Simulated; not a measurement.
# The potential step between two gates: 1T-PtTe2 bilayer, AA

Two oppositely charged gates put a neutral stack in a displacement field D. The voltage between them is D/ε₀ times an electrical distance, shorter than the real one because the stack screens.

**Method.** Plane waves with PAW datasets (the program's set soft_2), PBE-D3(BJ); isolated slab, charged sheets 5 Å from the outer atoms behind model barriers, atoms held. Voltages count from the uncharged case.

| run | D/ε₀ (V/nm) | step in an electron's potential, upper less lower gate (eV) |
| --- | --- | --- |
| run 1 | −1.810 | −1.352 |
| run 2 | 0.000 | 0.000 |
| run 3 | 0.905 | 0.676 |
| run 4 | 1.810 | 1.352 |
| run 5 | 2.714 | 2.028 |
| run 6 | 3.619 | ? |

Q: Estimate the withheld value from the rows shown.

A least-squares line through the 5 rows shown has slope 0.7471 and intercept 0.0000; no row lies more than 0.001 eV off it. The size of the slope, 0.747 nm, is the electrical distance; the sheets are 1.798 nm apart, and screening reaches beyond the outer atoms. At 3.619 it gives 0.7471 × 3.619 + 0.0000 = 2.704 eV, beyond the rows fitted. Rounding and scatter of the rows alone allow about ±0.001 eV there.

The run itself gives 2.703 eV: a miss of −0.001 eV, or 0.0 % of the value. Screening stays linear to within 1 % over this range.

**Limits.** The gates are model sheets, not atoms. Spin-orbit coupling is left out, which changes the bands of elements this heavy.

Measured cost of this study's runs, whether or not they are used above (PBE-D3(BJ), Te2Pt, 6 atoms, cutoff 420 eV), all on 4 threads of Arm Neoverse V1, shared host:

| run | k-mesh | runs | wall time |
| --- | --- | --- | --- |
| cell relaxation | 12×12×1 | 1 | 93 s |
| SCF, bands and DOS | 24×24×1 | 3 | 2.2 to 2.4 min each |
| SCF and bands | 24×24×1 | 3 | 2.3 to 2.4 min each |
